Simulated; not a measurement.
# Calculated records

**Relaxing C(111) slab, H on the bottom face (80 atoms)**

The cell holds 80 atoms: 64 C and 16 H. Cell: a = 10.089 Å, b = 10.089 Å, c = 13.664 Å, α = 90.0°, β = 90.0°, γ = 120.0°. It derives from C (diamond-structure). diamond-structure C (a = 3.567 A), (111) slab of 4 atomic planes, 4 x 4 surface cells, H on the broken bonds of the bottom face, 10 A of vacuum; displaced by a Gaussian of 0.02 A; then relaxed. Regions: slab, 64 atoms (64 C); hydrogen, 16 atoms (16 H). Vacuum lies along c.

* method: Kohn-Sham DFT, LDA, PAW (set soft_2), plane waves
* program: unnamed code
* settings of one run: cutoff 420 eV, 2×2×1 k-mesh, Fermi-Dirac occupations, smearing width 0.025 eV, threads 4, repeats 1×1×1
* cost: 3 runs, 4.1 min in all on 4 threads of Arm Neoverse V1, shared host (the runs of this entry)
* notes: The program’s warnings: xc potential rough in thin density. Levels near the Fermi energy are neither full nor empty under the smearing, so no gap is quoted. The main run has no spin polarisation, so any moments at edges, vacancies or dangling bonds can’t form in it.
* energy change in the relaxation: -128.7 meV/atom
* r.m.s. displacement: 0.091 Å
* largest displacement: 0.19 Å
* free energy per atom: -197.1049 eV/atom
* r.m.s. force component: 0.9429 eV/Å
* wall time of the 3 DFT runs: 4.1 min

Relaxation lowers the energy by 129 meV/atom and moves atoms by 0.091 Å r.m.s.; the r.m.s. force component goes from 1.9 to 0.94 eV/Å, held atoms included. By the final cutoffs no bond was broken or made. First to last step the energy falls by 10.294 eV; the largest move, 0.19 Å, is that of C55, with 2 other atoms within 2 % of it.

[Hosts, paths, dates, database ids (printed as entryN), source tags and the programs' standing remarks are cut or masked in the printed files.]
